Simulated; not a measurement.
## Random alloy of the tetragonal HfO2 with Si on Hf sites line, x = 0.1875 (96 atoms): a reference run and its variants

The cell holds 96 atoms: 26 Hf, 64 O and 6 Si. Its edges and angles: a = 10.020 Å, b = 10.020 Å, c = 10.322 Å, α = 90.0°, β = 90.0°, γ = 90.0°. It derives from HfO2 (tetragonal HfO2 with Si on Hf sites) and SiO2, repeated 2×2×2. Tetragonal HfO2 with Si on Hf sites: 96 atoms, 6 of 32 Hf sites given to Si at random, cell and internal coordinates interpolated linearly between the end members (Vegard's rule); not relaxed, displaced by a Gaussian of 0.02 Å. Lattice constants are starting values near those of PBE.

Geometry: as built.

Reference run: Kohn-Sham DFT, PBE, PAW (set soft_2), plane waves, cutoff 420 eV, Γ point, fixed occupations.

```
r.m.s. force component                           : 0.9733 eV/Å
pressure                                         : 2.467 GPa
gap (highest filled to lowest empty level) : 2.445 eV
SCF cycles                                       : 10
time                                             : 52 s on 4 threads of Arm Neoverse V1, shared host
```

Q: Estimate how much each variant changes the results, and its time and memory.
- functional HSE06
- functional r2SCAN (500 eV)
- functional LDA
- functional PBEsol

Differences are against the plane-wave reference (Kohn-Sham DFT, PBE, PAW (set soft_2), plane waves), whose r.m.s. force component is 0.973 eV/Å. Times are for 4 threads of Arm Neoverse V1, shared host. The reference's time includes grids, which some other runs skip.

```
                       run  Δ force, r.m.s. (meV/Å)  share of r.m.s. force (%)  Δ pressure (GPa)  Δ gap (eV)  cycles    time  host memory (GiB)
                 reference                        -                          -                 -           -      10    52 s                1.9
          functional HSE06                      117                       12.0             -7.02        1.46      21  13 min                5.0
functional r2SCAN (500 eV)                     77.4                       7.95             -6.23       0.537      10    84 s                3.6
            functional LDA                     96.6                       9.93             -13.8     -0.0849      10    45 s                1.9
         functional PBEsol                     48.7                       5.01             -7.58     -0.0274      12    47 s                2.0
```

Among the changes of functional, dispersion, potentials or spin set against this reference, functional HSE06 moves the forces most, by 117 meV/Å r.m.s. (12 %). The gap changes by +1.46 eV with HSE06. 

[Logs are printed without paths, hosts, clocks, repeated set-up lines and the standing remarks that a program may print on its own settings, such as how far it seeks lower states.]

[Hosts, paths, dates, database ids (printed as entryN), source tags and the programs' standing remarks are cut or masked in the printed files.]
